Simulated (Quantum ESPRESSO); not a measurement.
# Band extrema and thermoelectric coefficients of CsH (invented, started as wurtzite)

How do electrons and holes move in CsH (invented, started as wurtzite)? Find the band edges, their curvature and the transport coefficients against doping.

Program: Quantum ESPRESSO 7.5. Level of theory: DFT PBE, scalar-relativistic, plane waves, GBRV ultrasoft pseudopotentials. Results are calculated unless marked as measured.

## (1) Set-up

It takes space group P6_3mc (No. 186, hexagonal). Conventional cell: a = 4.712 Å, b = 4.712 Å, c = 7.696 Å, α = 90.00°, β = 90.00°, γ = 120.00°. Nearest to Cs lie 4 H at 2.89 Å. H has 4 Cs at 2.89 Å nearest. Farther neighbours are not listed.

## (2) A first look on a coarse mesh

A coarse mesh with broad smearing shows cheaply whether there is a gap and how far the cell is from rest. The later settings follow from it.

Input file probe.in:

```
 &control
    calculation='scf',
    prefix='x',
    outdir='./tmp',
    pseudo_dir='./pseudo',
    tprnfor=.true.,
    tstress=.true.,
    verbosity='high',
 /
 &system
    ibrav=0,
    nat=4,
    ntyp=2,
    ecutwfc=40.0,
    ecutrho=240.0,
    occupations='smearing',
    smearing='gaussian',
    degauss=0.01,
 /
 &electrons
    conv_thr=1.0d-07,
    mixing_beta=0.7,
    electron_maxstep=100,
 /
ATOMIC_SPECIES
 Cs    132.9055  Cs.upf
 H       1.0080  H.upf
CELL_PARAMETERS angstrom
     4.712493025    0.000000000    0.000000000
    -2.356246513    4.081138675    0.000000000
     0.000000000    0.000000000    7.695500000
ATOMIC_POSITIONS crystal
 Cs     0.333333333   0.666666667   0.000000000
 Cs     0.666666667   0.333333333   0.500000000
 H      0.333333333   0.666666667   0.375000000
 H      0.666666667   0.333333333   0.875000000
K_POINTS automatic
 6 6 4 0 0 0
```

On the command line:

```bash
$ OMP_NUM_THREADS=1 mpirun -n 4 pw.x -nk 4 -in probe.in > probe.out
```

The program printed:

```text
Program PWSCF v.7.5

     This program is part of the open-source Quantum ESPRESSO suite
     for quantum simulation of materials; please cite
         "P. Giannozzi et al., J. Phys.:Condens. Matter 21 395502 (2009);
         "P. Giannozzi et al., J. Phys.:Condens. Matter 29 465901 (2017);
         "P. Giannozzi et al., J. Chem. Phys. 152 154105 (2020);
     in publications or presentations arising from this work. More details at

     Message from routine setup:
     using ibrav=0 with symmetry is DISCOURAGED, use correct ibrav instead

     G-vector sticks info
     --------------------
     sticks:   dense  smooth     PW     G-vecs:    dense   smooth      PW
     Sum        1303     871    253                62645    34133    5383

     Using Slab Decomposition

     bravais-lattice index     =            0
     lattice parameter (alat)  =       8.9053  a.u.
     unit-cell volume          =     998.7701 (a.u.)^3
     number of atoms/cell      =            4
     number of atomic types    =            2
     number of electrons       =        20.00
     number of Kohn-Sham states=           14
     kinetic-energy cutoff     =      40.0000  Ry
     charge density cutoff     =     240.0000  Ry
     scf convergence threshold =      1.0E-07
     mixing beta               =       0.7000
     number of iterations used =            8  plain     mixing
     Exchange-correlation=  SLA  PW   PBX  PBC
                           (   1   4   3   4   0   0   0)

     celldm(1)=   8.905321  celldm(2)=   0.000000  celldm(3)=   0.000000
     celldm(4)=   0.000000  celldm(5)=   0.000000  celldm(6)=   0.000000

     crystal axes: (cart. coord. in units of alat)
               a(1) = (   1.000000   0.000000   0.000000 )
               a(2) = (  -0.500000   0.866025   0.000000 )
               a(3) = (   0.000000   0.000000   1.633000 )

     reciprocal axes: (cart. coord. in units 2 pi/alat)
               b(1) = (  1.000000  0.577350 -0.000000 )
               b(2) = (  0.000000  1.154701  0.000000 )
               b(3) = (  0.000000 -0.000000  0.612370 )

     PseudoPot. # 1 for Cs read from file:
     ./pseudo/Cs.upf
     Pseudo is Ultrasoft + core correction, Zval =  9.0
     Using radial grid of  905 points,  6 beta functions with:
                l(1) =   0
                l(2) =   0
                l(3) =   1
                l(4) =   1
                l(5) =   2
                l(6) =   2
     Q(r) pseudized with  6 coefficients,  rinner =    1.500   1.500   1.500
                                                       1.500   1.500

     PseudoPot. # 2 for H  read from file:
     ./pseudo/H.upf
     Pseudo is Ultrasoft, Zval =  1.0
     Using radial grid of  615 points,  2 beta functions with:
                l(1) =   0
                l(2) =   0
     Q(r) pseudized with  8 coefficients,  rinner =    0.700

     atomic species   valence    mass     pseudopotential
     Cs                9.00   132.90550     Cs( 1.00)
     H                 1.00     1.00800     H ( 1.00)

     12 Sym. Ops. (no inversion) found ( 6 have fractional translation)

                                    s                        frac. trans.

      isym =  1     identity

 cryst.   s( 1) = (     1          0          0      )
                  (     0          1          0      )
                  (     0          0          1      )

 cart.    s( 1) = (  1.0000000  0.0000000  0.0000000 )
                  (  0.0000000  1.0000000  0.0000000 )
                  (  0.0000000  0.0000000  1.0000000 )

      isym =  2     180 deg rotation - cart. axis [0,0,1]

 cryst.   s( 2) = (    -1          0          0      )    f =(  0.0000000 )
                  (     0         -1          0      )       (  0.0000000 )
                  (     0          0          1      )       ( -0.5000000 )

 cart.    s( 2) = ( -1.0000000 -0.0000000  0.0000000 )    f =( -0.0000000 )
                  (  0.0000000 -1.0000000  0.0000000 )       (  0.0000000 )
                  (  0.0000000  0.0000000  1.0000000 )       ( -0.8164999 )

      isym =  3      60 deg rotation - cryst. axis [0,0,1]

 cryst.   s( 3) = (     1          1          0      )    f =(  0.0000000 )
                  (    -1          0          0      )       (  0.0000000 )
                  (     0          0          1      )       ( -0.5000000 )

 cart.    s( 3) = (  0.5000000 -0.8660254  0.0000000 )    f =(  0.0000000 )
                  (  0.8660254  0.5000000  0.0000000 )       (  0.0000000 )
                  (  0.0000000  0.0000000  1.0000000 )       ( -0.8164999 )

      isym =  4      60 deg rotation - cryst. axis [0,0,-1]

 cryst.   s( 4) = (     0         -1          0      )    f =( -0.0000000 )
                  (     1          1          0      )       ( -0.0000000 )
                  (     0          0          1      )       ( -0.5000000 )

 cart.    s( 4) = (  0.5000000  0.8660254  0.0000000 )    f =(  0.0000000 )
                  ( -0.8660254  0.5000000  0.0000000 )       ( -0.0000000 )
                  (  0.0000000  0.0000000  1.0000000 )       ( -0.8164999 )

      isym =  5     120 deg rotation - cryst. axis [0,0,1]

 cryst.   s( 5) = (     0          1          0      )
                  (    -1         -1          0      )
                  (     0          0          1      )

 cart.    s( 5) = ( -0.5000000 -0.8660254  0.0000000 )
                  (  0.8660254 -0.5000000  0.0000000 )
                  (  0.0000000  0.0000000  1.0000000 )

      isym =  6     120 deg rotation - cryst. axis [0,0,-1]

 cryst.   s( 6) = (    -1         -1          0      )
                  (     1          0          0      )
                  (     0          0          1      )

 cart.    s( 6) = ( -0.5000000  0.8660254  0.0000000 )
                  ( -0.8660254 -0.5000000  0.0000000 )
                  (  0.0000000  0.0000000  1.0000000 )

      isym =  7     inv. 180 deg rotation - cart. axis [0,1,0]

 cryst.   s( 7) = (     1          0          0      )    f =(  0.0000000 )
                  (    -1         -1          0      )       (  0.0000000 )
                  (     0          0          1      )       ( -0.5000000 )

 cart.    s( 7) = (  1.0000000  0.0000000  0.0000000 )    f =(  0.0000000 )
                  (  0.0000000 -1.0000000  0.0000000 )       (  0.0000000 )
                  (  0.0000000  0.0000000  1.0000000 )       ( -0.8164999 )

      isym =  8     inv. 180 deg rotation - cart. axis [1,0,0]

 cryst.   s( 8) = (    -1          0          0      )
                  (     1          1          0      )
                  (     0          0          1      )

[...]
occupation numbers
[...]
k = 0.0000-0.5774 0.0000 (  4276 PWs)   bands (ev):

[...]
occupation numbers
[...]
k = 0.0000-0.5774 0.1531 (  4268 PWs)   bands (ev):

[...]
occupation numbers
[...]
k = 0.0000-0.5774-0.3062 (  4272 PWs)   bands (ev):

[...]
occupation numbers
[...]
k = 0.1667 0.2887 0.0000 (  4267 PWs)   bands (ev):

[...]
occupation numbers
[...]
k = 0.1667 0.2887 0.1531 (  4255 PWs)   bands (ev):

[...]
occupation numbers
[...]
k = 0.1667 0.2887-0.3062 (  4262 PWs)   bands (ev):

[...]
occupation numbers
[...]
k = 0.1667 0.4811 0.0000 (  4281 PWs)   bands (ev):

[...]
occupation numbers
[...]
k = 0.1667 0.4811 0.1531 (  4283 PWs)   bands (ev):

[...]
occupation numbers
[...]
k = 0.1667 0.4811-0.3062 (  4270 PWs)   bands (ev):

   -18.6655 -18.6655  -5.8733  -5.8733  -5.5513  -5.5513  -5.4292  -5.4292
[...]
occupation numbers
     1.0000   1.0000   1.0000   1.0000   1.0000   1.0000   1.0000   1.0000
[...]
k = 0.3333 0.5774 0.0000 (  4281 PWs)   bands (ev):

   -18.6615 -18.6615  -5.7379  -5.7379  -5.7373  -5.5692  -5.5375  -5.5375
[...]
occupation numbers
     1.0000   1.0000   1.0000   1.0000   1.0000   1.0000   1.0000   1.0000
     1.0000   1.0000   0.0000   0.0000   0.0000   0.0000

          k = 0.3333 0.5774 0.1531 (  4278 PWs)   bands (ev):

   -18.6615 -18.6615  -5.8007  -5.8007  -5.7135  -5.5946  -5.4685  -5.4685
     2.1904   2.1904   5.8213   6.1391   6.4224   6.4224

     occupation numbers
     1.0000   1.0000   1.0000   1.0000   1.0000   1.0000   1.0000   1.0000
     1.0000   1.0000   0.0000   0.0000   0.0000   0.0000

          k = 0.3333 0.5774-0.3062 (  4266 PWs)   bands (ev):

   -18.6615 -18.6615  -5.8441  -5.8441  -5.6549  -5.6549  -5.4189  -5.4189
     2.1988   2.1988   6.0491   6.0491   6.1771   6.1771

     occupation numbers
     1.0000   1.0000   1.0000   1.0000   1.0000   1.0000   1.0000   1.0000
     1.0000   1.0000   0.0000   0.0000   0.0000   0.0000

     the Fermi energy is     3.4319 ev

!    total energy              =    -128.49141349 Ry
     estimated scf accuracy    <       0.00000003 Ry
     smearing contrib. (-TS)   =      -0.00000000 Ry
     internal energy E=F+TS    =    -128.49141349 Ry

     The total energy is F=E-TS. E is the sum of the following terms:
     one-electron contribution =     -20.15062660 Ry
     hartree contribution      =      15.57953845 Ry
     xc contribution           =     -61.94823439 Ry
     ewald contribution        =     -61.97209095 Ry

     convergence has been achieved in   6 iterations

     Forces acting on atoms (cartesian axes, Ry/au):

     atom    1 type  1   force =    -0.00000000   -0.00000000   -0.00074452
     atom    2 type  1   force =    -0.00000000   -0.00000000   -0.00074452
     atom    3 type  2   force =     0.00000000    0.00000000    0.00074452
     atom    4 type  2   force =     0.00000000    0.00000000    0.00074452
     The non-local contrib.  to forces
     atom    1 type  1   force =     0.00000000    0.00000000   -0.00137667
     atom    2 type  1   force =    -0.00000000   -0.00000000   -0.00137667
     atom    3 type  2   force =     0.00000000    0.00000000    0.00016754
     atom    4 type  2   force =     0.00000000   -0.00000000    0.00016754
     The ionic contribution  to forces
     atom    1 type  1   force =     0.00000000   -0.00000000    0.00900104
     atom    2 type  1   force =    -0.00000000    0.00000000    0.00900104
     atom    3 type  2   force =     0.00000000   -0.00000000   -0.00900104
     atom    4 type  2   force =    -0.00000000    0.00000000   -0.00900104
     The local contribution  to forces
     atom    1 type  1   force =     0.00000002   -0.00000001   -0.00844665
     atom    2 type  1   force =    -0.00000007    0.00000004   -0.00844666
     atom    3 type  2   force =     0.00000000   -0.00000000    0.00957717
     atom    4 type  2   force =    -0.00000001    0.00000000    0.00957717
     The core correction contribution to forces
[...]
The Hubbard contrib.    to forces
     atom    1 type  1   force =     0.00000000    0.00000000    0.00000000
     atom    2 type  1   force =     0.00000000    0.00000000    0.00000000
     atom    3 type  2   force =     0.00000000    0.00000000    0.00000000
     atom    4 type  2   force =     0.00000000    0.00000000    0.00000000
     The SCF correction term to forces
     atom    1 type  1   force =     0.00000000   -0.00000000    0.00000278
     atom    2 type  1   force =    -0.00000000    0.00000000    0.00000278
     atom    3 type  2   force =     0.00000000   -0.00000000   -0.00000054
     atom    4 type  2   force =    -0.00000000    0.00000000   -0.00000054

     Total force =     0.001489     Total SCF correction =     0.000004

     Computing stress (Cartesian axis) and pressure

          total   stress  (Ry/bohr**3)                   (kbar)     P=       12.00
   0.00008731   0.00000000   0.00000000           12.84        0.00        0.00
   0.00000000   0.00008731   0.00000000            0.00       12.84        0.00
   0.00000000   0.00000000   0.00007001            0.00        0.00       10.30

     kinetic stress (kbar)   2462.69      0.00      0.00
                                0.00   2462.69      0.00
                                0.00      0.00   2462.85

     local   stress (kbar)  -3258.82     -0.00      0.00
                               -0.00  -3258.82     -0.00
                                0.00     -0.00  -3342.82

     nonloc. stress (kbar)   4216.95      0.00      0.00
                                0.00   4216.95      0.00
                                0.00      0.00   4216.38

     hartree stress (kbar)    751.09     -0.00      0.00
                               -0.00    751.09     -0.00
                                0.00     -0.00    792.47

     exc-cor stress (kbar)   5954.06     -0.00      0.00
                               -0.00   5954.06     -0.00
                                0.00     -0.00   5954.09

     corecor stress (kbar)  -7057.11      0.00     -0.00
                                0.00  -7057.11      0.00
                               -0.00      0.00  -7057.09

     ewald   stress (kbar)  -3056.02      0.00      0.00
                                0.00  -3056.02      0.00
                                0.00      0.00  -3015.59

     hubbard stress (kbar)      0.00      0.00      0.00
                                0.00      0.00      0.00
                                0.00      0.00      0.00

     DFT-D   stress (kbar)      0.00      0.00      0.00
[...]
XDM     stress (kbar)      0.00      0.00      0.00
[...]
dft-nl  stress (kbar)      0.00      0.00      0.00
                                0.00      0.00      0.00
                                0.00      0.00      0.00

     TS-vdW  stress (kbar)      0.00      0.00      0.00
                                0.00      0.00      0.00
                                0.00      0.00      0.00

     MDB     stress (kbar)      0.00      0.00      0.00
                                0.00      0.00      0.00
                                0.00      0.00      0.00

     3D-RISM stress (kbar)      0.00      0.00      0.00
                                0.00      0.00      0.00
                                0.00      0.00      0.00

     Writing all to output data dir ./tmp/x.save/ :
     XML data file, charge density, pseudopotentials, collected wavefunctions

   JOB DONE.
```

Run time: 10 s. Hardware: 4 MPI ranks of Arm Neoverse N1, shared host; peak memory 0.12 GiB; 41 s of CPU time.

This step gave:

| Item | Value |
| --- | --- |
| free energy | -1748.2147 eV |
| energy per atom | -437.0537 eV |
| volume per atom | 37.00 Å³ |
| pressure | 1.199 GPa |
| gap on the ground-state mesh | 3.182 eV |

The cell starts compressed (1.2 GPa), and the mesh shows a gap of 3.18 eV.

(Continued in part 2 of 6.)

[Launcher and loader lines and one remark on files are left out of these logs.]

[Logs are printed without paths, hosts, clocks, repeated set-up lines and the standing remarks that a program may print on its own settings, such as how far it seeks lower states.]

[Hosts, paths, dates, database ids (printed as entryN), source tags and the programs' standing remarks are cut or masked in the printed files.]
